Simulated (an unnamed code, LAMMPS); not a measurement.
**A faulty run on amorphous 67HfO2-33GeO2 (mol %) (72 atoms)**

Program: the unnamed code. The cell: 16 Hf, 8 Ge and 48 O.

File input.yaml:

```yaml
crystal:
  lattice:
    - [10.05681, 0.0, 0.0]
    - [0.0, 10.05681, 0.0]
    - [0.0, 0.0, 10.05681]
  atoms:
    - { symbol: Hf, position: [0.80432, 0.77292, 0.49085] }
    - { symbol: Hf, position: [0.41037, 0.30669, 0.5193] }
    - { symbol: Hf, position: [0.34017, 0.72614, 0.87437] }
    - { symbol: Hf, position: [0.3178, 0.5043, 0.19938] }
    - { symbol: Hf, position: [0.89413, 0.40684, 0.46758] }
    - { symbol: Hf, position: [0.97484, 0.36585, 0.06349] }
    - { symbol: Hf, position: [0.68882, 0.24279, 0.786] }
    - { symbol: Hf, position: [0.42194, 0.03589, 0.96737] }
    - { symbol: Hf, position: [0.61134, 0.78406, 0.16886] }
    - { symbol: Hf, position: [0.26136, 0.18834, 0.20437] }
    - { symbol: Hf, position: [0.39652, 0.41016, 0.84344] }
    - { symbol: Hf, position: [0.81314, 0.05628, 0.98498] }
    - { symbol: Hf, position: [0.96266, 0.00915, 0.67262] }
    - { symbol: Hf, position: [0.99408, 0.68141, 0.2384] }
    - { symbol: Hf, position: [0.94306, 0.05616, 0.29777] }
    - { symbol: Hf, position: [0.63512, 0.53568, 0.65147] }
    - { symbol: Ge, position: [0.0969, 0.9341, 0.02716] }
    - { symbol: Ge, position: [0.46359, 0.69592, 0.45691] }
    [... 48 atom lines left out ...]
    - { symbol: O, position: [0.26603, 0.36948, 0.67943] }
    - { symbol: O, position: [0.03256, 0.49336, 0.6075] }
    - { symbol: O, position: [0.56416, 0.21216, 0.40468] }
    - { symbol: O, position: [0.74612, 0.06448, 0.19126] }
    - { symbol: O, position: [0.88128, 0.96237, 0.47514] }
    - { symbol: O, position: [0.14524, 0.08213, 0.33215] }
kpoints:
  mp_grid: { grid: [1, 1, 1] }
hamiltonian:
  xc: pbe
scf:
  occupations: { method: fermi_dirac, width: 0.025 }
  max_iter: 60
output:
  forces: true
magnetization:
  spin_polarized: 2.5
```

The run is started by

```console
$ dft run input.yaml --threads 4 --pin off --max-ram 8192MiB --backend cpu --events-out ev --progress --plain --runs-dir out
```

Output:

```text
Error: YAML parse error: error: line 89 column 19: invalid boolean (strict mode expects true/false)
  --> <input>:89:19
   |
87 |   forces: true
88 | magnetization:
89 |   spin_polarized: 2.5
   |                   ^ invalid boolean (strict mode expects true/false)
```

Run time: 0.02 s. Hardware: 4 threads of Intel Xeon Platinum 8488C (Sapphire Rapids), shared host; peak memory 0.036 GiB.

**Question.** What is wrong with this input, and how is it mended?

A value that the key doesn't take: magnetization.spin_polarized = 2.5.

The fix is to take out magnetization.spin_polarized.

The program refused it before any cycle.

[Logs are printed without paths, hosts, clocks, repeated set-up lines and the standing remarks that a program may print on its own settings, such as how far it seeks lower states.]

[Hosts, paths, dates, database ids (printed as entryN), source tags and the programs' standing remarks are cut or masked in the printed files.]
